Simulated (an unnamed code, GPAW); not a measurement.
## The basis that the transmission of graphene, current along zigzag, 1 cells wide; one C replaced by O needs

How well does graphene, current along zigzag, 1 cells wide; one C replaced by O conduct at low bias, and how far do basis and functional move the answer?

Method: unnamed-code plane waves; Landauer transmission by layers, zero bias; PAW set soft_1, in the first sound run; inputs show where later runs differ, in GPAW 26.7.0 and the unnamed code.

## 1. The structure

The cell holds 48 atoms: 47 C and 1 O. Its edges and angles: a = 4.261 Å, b = 12.000 Å, c = 29.520 Å, α = 90.0°, β = 90.0°, γ = 90.0°. Regions: left lead, 20 atoms (20 C); channel, 8 atoms (7 C and 1 O); right lead, 20 atoms (20 C). Vacuum lies along b. The structure is stacked along c, and the current runs across the ab planes.

## 2. Plane-wave reference (r2SCAN)

A plane-wave run comes first: its basis does not favour the atoms, so it serves as the reference for the orbital bases.

Contents of input.yaml:

```yaml
crystal:
  lattice:
    - [4.2608449866, 0.0, 0.0]
    - [0.0, 12.0, 0.0]
    - [0.0, 0.0, 29.52]
  atoms:
    - { symbol: C, position: [0.0, 0.5, 0.0208333333] }
    - { symbol: C, position: [0.333333333, 0.5, 0.0208333333] }
    - { symbol: C, position: [0.5, 0.5, 0.0625] }
    - { symbol: C, position: [0.833333333, 0.5, 0.0625] }
    - { symbol: C, position: [0.0, 0.5, 0.1041666667] }
    - { symbol: C, position: [0.333333333, 0.5, 0.1041666667] }
    - { symbol: C, position: [0.5, 0.5, 0.1458333333] }
    - { symbol: C, position: [0.833333333, 0.5, 0.1458333333] }
    - { symbol: C, position: [0.0, 0.5, 0.1875] }
    - { symbol: C, position: [0.333333333, 0.5, 0.1875] }
    - { symbol: C, position: [0.5, 0.5, 0.2291666667] }
    - { symbol: C, position: [0.833333333, 0.5, 0.2291666667] }
    - { symbol: C, position: [0.0, 0.5, 0.2708333333] }
    - { symbol: C, position: [0.333333333, 0.5, 0.2708333333] }
    - { symbol: C, position: [0.5, 0.5, 0.3125] }
    - { symbol: C, position: [0.833333333, 0.5, 0.3125] }
    - { symbol: C, position: [0.0, 0.5, 0.3541666667] }
    - { symbol: C, position: [0.333333333, 0.5, 0.3541666667] }
    - { symbol: C, position: [0.5, 0.5, 0.3958333333] }
    - { symbol: C, position: [0.833333333, 0.5, 0.3958333333] }
    - { symbol: C, position: [0.0, 0.5, 0.4375] }
    - { symbol: C, position: [0.333333333, 0.5, 0.4375] }
    - { symbol: O, position: [0.5, 0.5, 0.4791666667] }
    - { symbol: C, position: [0.833333333, 0.5, 0.4791666667] }
    - { symbol: C, position: [0.0, 0.5, 0.5208333333] }
    - { symbol: C, position: [0.333333333, 0.5, 0.5208333333] }
    - { symbol: C, position: [0.5, 0.5, 0.5625] }
    - { symbol: C, position: [0.833333333, 0.5, 0.5625] }
    - { symbol: C, position: [0.0, 0.5, 0.6041666667] }
    - { symbol: C, position: [0.333333333, 0.5, 0.6041666667] }
    - { symbol: C, position: [0.5, 0.5, 0.6458333333] }
    - { symbol: C, position: [0.833333333, 0.5, 0.6458333333] }
    - { symbol: C, position: [0.0, 0.5, 0.6875] }
    - { symbol: C, position: [0.333333333, 0.5, 0.6875] }
    - { symbol: C, position: [0.5, 0.5, 0.7291666667] }
    - { symbol: C, position: [0.833333333, 0.5, 0.7291666667] }
    - { symbol: C, position: [0.0, 0.5, 0.7708333333] }
    - { symbol: C, position: [0.333333333, 0.5, 0.7708333333] }
    - { symbol: C, position: [0.5, 0.5, 0.8125] }
    - { symbol: C, position: [0.833333333, 0.5, 0.8125] }
    - { symbol: C, position: [0.0, 0.5, 0.8541666667] }
    - { symbol: C, position: [0.333333333, 0.5, 0.8541666667] }
    - { symbol: C, position: [0.5, 0.5, 0.8958333333] }
    - { symbol: C, position: [0.833333333, 0.5, 0.8958333333] }
    - { symbol: C, position: [0.0, 0.5, 0.9375] }
    - { symbol: C, position: [0.333333333, 0.5, 0.9375] }
    - { symbol: C, position: [0.5, 0.5, 0.9791666667] }
    - { symbol: C, position: [0.833333333, 0.5, 0.9791666667] }
kpoints:
  mp_grid: { grid: [10, 1, 2] }
hamiltonian:
  xc: r2scan
  pseudopotentials: { kind: paw, paw: { folder: soft_1 } }
scf:
  occupations: { method: fermi_dirac, width: 0.1 }
output:
  transmission: { leads: [[0, 4]], e_range: [-1.5, 1.5], de: 0.075, kmesh: [27, 1] }
  write_potential: true
  write_density: true
  volumetric_format: npy
```

The run is started by

```console
> dft run input.yaml --threads 4 --pin off --max-ram 12288MiB --backend cpu --events-out ev --progress --plain --runs-dir out
```

Numbers of over 12 decimals in the logs are rounded to 6 here.

What it wrote:

```text
Engine: dft, aarch64-unknown-linux-gnu
Pseudopotentials: kind: paw
Pseudopotential: C, paw, valence charge 4, recommended cutoff 500 eV (meta_gga), soft_1/C.paw
Pseudopotential: O, paw, valence charge 6, recommended cutoff 500 eV (meta_gga), soft_1/O.paw
Functional definition: r2SCAN
  parameter k0 = 0.174
  parameter k1 = 0.065
  parameter a1 = 4.9479
  exchange = r2scan_x(k0 = k0, k1 = k1, a1 = a1)
  correlation = r2scan_c
Crystal: 48 atoms, lattice volume = 1509.362 Å³
Basis set: ecut = 500 eV, 38311 PW (Γ), exchange–correlation on 128×360×864 points (64 copies of the dense FFT grid, shifted against one another)
Bands: 145, of which v1, the nominal top of the filled ones, is band 97 counted from 1 (96 counted from 0)
Symmetry: 4 space group operations
Space group: Pmm2 (ITA 25), of the structure as read, at distance tolerance 1.1e-4 Å
k-points: 12 of 20 (time reversal used)
Non-local potential: C, projectors of the file, l = 0: 2, l = 1: 2, l = 2: 1
Non-local potential: O, projectors of the file, l = 0: 2, l = 1: 2, l = 2: 1
PAW form: soft (Blöchl's): semilocal exchange-correlation on the pseudo side does not see the compensation charge
PAW frozen core: C, regenerated for the run's functional (the file was generated under x = pbe(κ = 0.804, μ = 0.219515), c = pbe(β = 0.066725))
PAW frozen core: O, regenerated for the run's functional (the file was generated under x = pbe(κ = 0.804, μ = 0.219515), c = pbe(β = 0.066725))
PAW one-centre angular grid: C, 302 points (default); XC on 219 of its mesh's 2255 points in the sphere
PAW one-centre angular grid: O, 302 points (default); XC on 160 Gauss nodes
Initial density: superposition of atomic densities (neutral atoms: chi_scale 0, normalization atom)
Initial wavefunctions: pseudopotential atomic-orbital guess
Functional: x = r2scan, c = r2scan; τ floored in thin density (d = 2e-4 eV/Å³)
SCF iter   1: F=—  HF=-12412.048763 eV  |F-HF|=—  |Δ(HF+E_count)|=         —  Δρ=6.62e-2  dr2=7.59e1  dr2_τ=1.41e1  ethr=3.10e-3  ⟨swp⟩=12.1  Hψ=11867  notcnv=0  defer=243
preconditioner: auto → LDOS  [metal: Δε(μ)=0.029 eV  Ē_g=16.593 eV  σ=0.100 eV  W_gap=0.07  n_scr=198 (ndim 8)  ℏωp=13.1 eV  f_vac=0.643  D(μ)=4.18/eV (n_scr^D=16)  β→1.0]
SCF iter   2: F=—  HF=-12392.141238 eV  |F-HF|=—  |Δ(HF+E_count)|=    1.99e1  Δρ=2.15e-2  dr2=7.45e0  dr2_τ=1.37e0  ethr=3.10e-3  ⟨swp⟩=7.4  Hψ=5416  notcnv=0  defer=391
SCF iter   3: F=—  HF=-12390.119163 eV  |F-HF|=—  |Δ(HF+E_count)|=    2.02e0  Δρ=6.30e-3  dr2=1.53e0  dr2_τ=6.96e-2  ethr=3.10e-3  ⟨swp⟩=4.4  Hψ=3695  notcnv=0  defer=391
SCF iter   4: F=—  HF=-12389.820859 eV  |F-HF|=—  |Δ(HF+E_count)|=   2.98e-1  Δρ=1.75e-3  dr2=3.54e-2  dr2_τ=2.51e-3  ethr=7.91e-4  ⟨swp⟩=3.3  Hψ=2813  notcnv=0  defer=389
SCF iter   5: F=—  HF=-12389.838961 eV  |F-HF|=—  |Δ(HF+E_count)|=   1.81e-2  Δρ=6.16e-4  dr2=1.16e-2  dr2_τ=9.57e-4  ethr=1.83e-5  ⟨swp⟩=2.2  Hψ=2893  notcnv=0  defer=390
SCF iter   6: F=—  HF=-12389.837062 eV  |F-HF|=—  |Δ(HF+E_count)|=   1.90e-3  Δρ=2.03e-4  dr2=9.94e-4  dr2_τ=7.39e-5  ethr=5.98e-6  ⟨swp⟩=2.2  Hψ=2439  notcnv=0  defer=390
SCF iter   7: F=—  HF=-12389.837070 eV  |F-HF|=—  |Δ(HF+E_count)|=   7.85e-6  Δρ=1.04e-4  dr2=1.89e-4  dr2_τ=7.81e-6  ethr=5.13e-7  ⟨swp⟩=2.0  Hψ=2070  notcnv=0  defer=390
SCF iter   8: F=—  HF=-12389.837114 eV  |F-HF|=—  |Δ(HF+E_count)|=   4.42e-5  Δρ=4.98e-5  dr2=6.30e-5  dr2_τ=1.98e-6  ethr=9.75e-8  ⟨swp⟩=2.0  Hψ=2392  notcnv=0  defer=390
SCF iter   9: F=—  HF=-12389.837573 eV  |F-HF|=—  |Δ(HF+E_count)|=   4.59e-4  Δρ=2.20e-5  dr2=1.22e-5  dr2_τ=4.54e-7  ethr=3.25e-8  ⟨swp⟩=2.0  Hψ=2340  notcnv=0  defer=390
SCF iter  10: F=—  HF=-12389.837573 eV  |F-HF|=—  |Δ(HF+E_count)|=   7.75e-8  Δρ=7.22e-6  dr2=6.65e-7  dr2_τ=6.47e-8  ethr=6.27e-9  ⟨swp⟩=2.0  Hψ=2389  notcnv=0  defer=390
SCF iter  11: F=—  HF=-12389.837573 eV  |F-HF|=—  |Δ(HF+E_count)|=   4.68e-7  Δρ=3.46e-6  dr2=1.59e-7  dr2_τ=1.47e-8  ethr=5.15e-11  ⟨swp⟩=36.6  Hψ=17463  notcnv=0
SCF iter  12: F=-12389.837574 eV  HF=-12389.837574 eV  |F-HF|=6.43e-8  |Δ(HF+E_count)|=   2.47e-7  Δρ=1.66e-6  dr2=4.75e-8  dr2_τ=4.37e-9  ethr=5.15e-11  ⟨swp⟩=7.3  Hψ=5676  notcnv=0
SCF 1 converged in 12 iterations: F = -12389.837574 eV  dr2 = 4.75e-8
  greatest PAW one-centre occupation: 0.852 electrons in one spin orbital (limit 2), on the O atom at site 22 (counted from 0), in its partial waves of l = 0
transmission: 61 of 574 steps passed
transmission: 118 of 574 steps passed
[...]
transmission: 574 of 574 steps passed
WARN: The output density's exchange-correlation potential varies sharply where the density is thin. Do not read a vacuum level from v_tot or v_xc, or from such a field of the output density. On a cell that repeats whose density bears no net charge and no dipole along the vacuum's axis use v_es (v_loc + v_h of the components); under efield.dipole_correction with no amplitude use v_es + v_field, which holds any externa [...]
SCF converged after 12 iterations
Free energy (F): -12389.837574 eV
Harris-Foulkes:  -12389.837574 eV  (|F-HF|=6.43e-8)
Internal energy: -12389.769427 eV  (E = F + TS)
E sigma→0 (E₀):  -12389.803500 eV
Entropy (-TS):   -0.068147 eV (-1.420 meV/atom)
Fermi energy:    -0.754845 eV
--- Per-component energies (eV) ---
  E_band       = -2150.661515
  E_kinetic    = 4325.760376
  E_local      = -44796.575604  (includes V_loc(G=0)·N_el)
  E_nonlocal   = 1135.487718
  E_hartree    = 20255.067986
  E_xc         = -2234.082621
  E_vxc        = -3086.113335  (∫ρ·V_xc dr)
  E_paw        = -4941.751347  (= ΣΔE_a)
  E_vpaw       = -415.141268  (= ΣTr[D̂ρ^β])
  E_aug_tail   = 0.000300  (compensation charges beyond the density's cutoff)
  E_vtau       = 175.779789  (kinetic-family band-sum trace: ∫τ·v_τ [+ j·A + Jᵃ·Aᵃ] dr)
  E_ewald      = 13867.520080
  E_core_change = -1.196315  (= ΣΔE_core)
  E_smearing   = -0.068147  (= −TS)
  E_closure    = 0.000000  (closes the sum)
  Σ components = -12389.837574   (vs F -12389.837574, Δ=0.00e0)
--- Band table (eV; the first three rows and the last of 12) ---
  k-point 0: bands = [... 93 lower, -2.2227, -1.6934, -1.1778, -1.1612, -1.1234, -0.5905, -0.1255, 0.1148, ... 44 higher]
  k-point 1: bands = [... 93 lower, -1.8317, -1.7574, -1.7152, -1.1138, -0.5945, -0.5376, -0.4863, -0.1445, ... 44 higher]
  k-point 2: bands = [... 93 lower, -2.5749, -2.0269, -1.9399, -1.3475, -0.4281, 0.0152, 0.2658, 0.2677, ... 44 higher]
  k-point 11: bands = [... 93 lower, -3.9073, -3.6217, -3.6192, -0.8642, 0.5447, 1.0153, 1.0377, 1.5214, ... 44 higher]
--- Transmission ---
  basis      : 529 plane waves across, 41 finite elements along
  points     : 14, standing for a mesh of 27 x 1
  energies   : 41 from -1.500000 to 1.500000 eV about the Fermi level, 0.075000 eV apart; the leads are filled to 0.000000 eV, and channels, transmission and decay are at -0.000000 eV
  crystal 0  : C4, at the sites [0, 4], period 2.4600 Å, over 28.29 Å; its Hamiltonian steps by up to 17.3 meV
    offset         : up to 0.0000 Å between an atom of the period and one for which it stands
    channels       : 7.407407e-2 a spin
    conductance    : none, the energies end too early or step too widely for 300 K: set another output.transmission.e_range or a lower de, or, where they end at an eighth of basis.ecutwfc, a higher one
    slowest decay  : 0.0483 /Å at (0.0370, 0.0000)
  junction   : crystal 0 to crystal 0, -0.53 to 26.53 Å
    transmission   : 3.670952e-2 a spin
    conductance    : none, the energies end too early or step too widely for 300 K: set another output.transmission.e_range or a lower de, or, where they end at an eighth of basis.ecutwfc, a higher one
```

The job ended after 23 min (4 threads of Arm Neoverse V2, shared host; peak memory 8.4 GiB).

The column dr2 measures how far the density is from self-consistency, as an energy; F and HF (Harris–Foulkes) agree once it is small.

Numbers from this step:

```
free energy                                             : -12389.8376 eV
smearing term TS                                        : 0.06815 eV
symmetry operations                                     : 4
lead level                                              : 0 eV from the Fermi level
transmission at the Fermi level (one spin)              : 0.03671
open channels of the lead at the Fermi level (one spin) : 0.07407
step of the potential along the lead                    : 17.3 meV
offset of the lead                                      : 0 Å
slowest decay of the lead                               : 0.0483 Å⁻¹
```

One spin. The transmission, zone mean by energy, zero at the Fermi level:

energy (eV), transmission, zone mean and a bar:
```
    -1.50      0.255 #############
    -1.43      0.239 ############
    -1.35      0.222 ###########
    -1.27      0.210 ##########
    -1.20      0.197 ##########
    -1.12      0.182 #########
    -1.05      0.166 ########
    -0.90      0.146 #######
    -0.82      0.129 ######
    -0.75      0.111 ####
    -0.68      0.107 ####
    -0.60      0.101 ####
    -0.53      0.087 ###
    -0.45      0.038 
    -0.38      0.038 
    -0.30      0.037 
    -0.23      0.037 
    -0.15      0.037 
    -0.07      0.037 
     0.00      0.037 
     0.07      0.037 
     0.15      0.037 
     0.23      0.110 ####
     0.30      0.110 ####
     0.38      0.110 ####
     0.45      0.110 ####
     0.53      0.181 #########
     0.60      0.183 #########
     0.68      0.183 #########
     0.75      0.184 #########
     0.82      0.256 #############
     0.90      0.257 #############
     1.05      0.331 ##################
     1.12      0.330 ##################
     1.20      0.402 ######################
     1.27      0.403 ######################
     1.35      0.462 ##########################
     1.43      0.472 ##########################
     1.50      0.536 ##############################
```

One spin. Open channels, zone mean against energy, zero at the Fermi level:

```tsv
energy (eV)	open channels, zone mean
-1.50	0.667
-1.43	0.667
-1.27	0.519
-1.20	0.519
-1.05	0.370
-0.97	0.370
-0.90	0.370
-0.75	0.222
-0.68	0.222
-0.60	0.222
-0.45	0.0741
-0.38	0.0741
-0.23	0.0741
-0.15	0.0741
-0.07	0.0741
0.00	0.0741
0.07	0.0741
0.15	0.0741
0.23	0.222
0.38	0.222
0.45	0.222
0.60	0.370
0.68	0.370
0.75	0.370
0.90	0.519
0.97	0.519
1.05	0.667
1.20	0.815
1.27	0.815
1.43	0.963
1.50	1.11
```

At -0.0000 eV from the Fermi level; k in fractions of b1, b2; points that symmetry leaves. k resolved, by row:

```tsv
spin	k1	k2	weight	t_junction_0	channels_crystal_0
-	0	0	0.03704	0.9912	2
-	0.03704	0	0.07407	0	0
-	0.07407	0	0.07407	0	0
-	0.1111	0	0.07407	0	0
-	0.1481	0	0.07407	0	0
-	0.1852	0	0.07407	0	0
-	0.2222	0	0.07407	0	0
-	0.2593	0	0.07407	0	0
-	0.2963	0	0.07407	0	0
-	0.3333	0	0.07407	0	0
-	0.3704	0	0.07407	0	0
-	0.4074	0	0.07407	0	0
-	0.4444	0	0.07407	0	0
-	0.4815	0	0.07407	0	0
```

Crystal 0, spin -, k parallel (0, 0); distinct values, listed up to 1.5 1/Å. Table of Im kz of the slowest decaying states by energy, zero at the Fermi level:

```tsv
energy (eV)	decay 1 (Å⁻¹)	decay 2 (Å⁻¹)	decay 3 (Å⁻¹)	decay 4 (Å⁻¹)
-1.50	0.352	0.471	0.513	1.14
-1.27	0.367	0.474	0.540	1.11
-1.05	0.380	0.476	0.564	1.08
-0.82	0.392	0.477	0.587	1.06
-0.68	0.400	0.478	0.602	1.04
-0.45	0.410	0.478	0.623	1.01
-0.23	0.419	0.478	0.643	0.977
0.00	0.427	0.478	0.663	0.945
0.23	0.434	0.477	0.682	0.913
0.45	0.440	0.476	0.700	0.879
0.68	0.446	0.474	0.720	0.842
0.82	0.449	0.473	0.734	0.815
1.05	0.453	0.471	0.765	0.832
1.27	0.457	0.468	0.754	0.763
1.50	0.460	0.465	0.667	0.736
```

Crystal 0, spin -, k parallel (0, 0). Table of Re kz of states that move upwards by energy, zero at the Fermi level:

```tsv
energy (eV)	channel 1 (Å⁻¹)	channel 2 (Å⁻¹)
-1.50	-1.06	0.576
-1.43	-1.05	0.594
-1.27	-1.03	0.629
-1.20	-1.02	0.646
-1.05	-0.995	0.679
-0.97	-0.984	0.694
-0.90	-0.973	0.710
-0.75	-0.950	0.740
-0.68	-0.938	0.754
-0.60	-0.927	0.768
-0.45	-0.903	0.796
-0.38	-0.891	0.810
-0.23	-0.866	0.836
-0.15	-0.854	0.849
-0.07	-0.841	0.862
0.00	-0.828	0.874
0.07	-0.814	0.887
0.15	-0.800	0.899
0.23	-0.786	0.911
0.38	-0.757	0.935
0.45	-0.741	0.947
0.60	-0.709	0.970
0.68	-0.691	0.981
0.75	-0.673	0.992
0.90	-0.634	1.01
0.97	-0.612	1.03
1.05	-0.589	1.04
1.20	-0.536	1.06
1.27	-0.504	1.07
1.43	-0.425	1.09
1.50	-0.371	1.10
```

The electrostatic potential energy of an electron (with the applied field's), less the Fermi level, planar mean oscillates, so the rows of the table below give means over windows of 1.23 Å about each position, cut where the curve ends. Its first 14 maxima inside the range that stand out by 2 % of the span (Å: eV): 1.2: 2.24, 2.5: 2.23, 3.7: 2.22, 4.9: 2.20, 6.2: 2.17, 7.4: 2.13, 8.6: 2.08, 9.8: 2.01, 11.1: 1.91, 12.3: 1.75, 13.5: 1.46, 14.8: 1.46, 16.0: 1.75, 17.2: 1.91. Its first 14 minima: 0.7: 0.716, 1.9: 0.710, 3.1: 0.697, 4.4: 0.682, 5.6: 0.658, 6.8: 0.624, 8.1: 0.584, 9.3: 0.520, 10.5: 0.427, 11.8: 0.310, 13.0: 0.0524, 14.2: 0.125, 15.3: 0.0524, 16.5: 0.310.

Electrostatic potential energy of an electron (with the applied field's), less the Fermi level, planar mean against z; means over each step:

```tsv
z (Å)	electrostatic potential energy of an electron (with the applied field's), less the Fermi level, planar mean (eV)
0.61	1.41
1.84	1.41
3.08	1.39
4.30	1.38
5.54	1.36
6.77	1.32
8.00	1.28
9.22	1.22
10.46	1.13
11.69	1.01
12.92	0.775
14.14	0.717
15.38	0.775
16.61	1.01
17.83	1.13
19.06	1.22
20.29	1.28
21.52	1.32
22.75	1.36
23.98	1.38
25.21	1.39
26.44	1.41
27.67	1.41
28.90	1.32
```

The valence density, planar mean oscillates, so the rows of the table below give means over windows of 1.23 Å about each position, cut where the curve ends. Its first 14 maxima inside the range that stand out by 2 % of the span (Å: e/Å³): 0.5: 0.131, 1.8: 0.131, 3.0: 0.131, 4.2: 0.131, 5.5: 0.131, 6.7: 0.131, 7.9: 0.131, 9.2: 0.131, 10.4: 0.131, 11.6: 0.132, 12.7: 0.134, 14.2: 0.199, 15.6: 0.134, 16.7: 0.132. Its first 14 minima: 1.2: 0.121, 2.5: 0.121, 3.7: 0.121, 4.9: 0.121, 6.2: 0.121, 7.4: 0.121, 8.6: 0.121, 9.8: 0.121, 11.1: 0.121, 12.3: 0.122, 13.4: 0.115, 14.9: 0.115, 16.0: 0.122, 17.2: 0.121.

Table of valence density, planar mean by z; means over each step:

```tsv
z (Å)	valence density, planar mean (e/Å³)
0.61	0.127
1.84	0.127
3.08	0.127
4.30	0.127
5.54	0.127
6.77	0.127
8.00	0.127
9.22	0.127
10.46	0.127
11.69	0.128
12.92	0.126
14.14	0.161
15.38	0.126
16.61	0.128
17.83	0.127
19.06	0.127
20.29	0.127
21.52	0.127
22.75	0.127
23.98	0.127
25.21	0.127
26.44	0.127
27.67	0.127
28.90	0.128
```

T at the Fermi level is 0.0367 of 0.0741 open channels a spin.

(Continued in part 2 of 3.)

[Logs are printed without paths, hosts, clocks, repeated set-up lines and the standing remarks that a program may print on its own settings, such as how far it seeks lower states.]

[Hosts, paths, dates, database ids (printed as entryN), source tags and the programs' standing remarks are cut or masked in the printed files.]
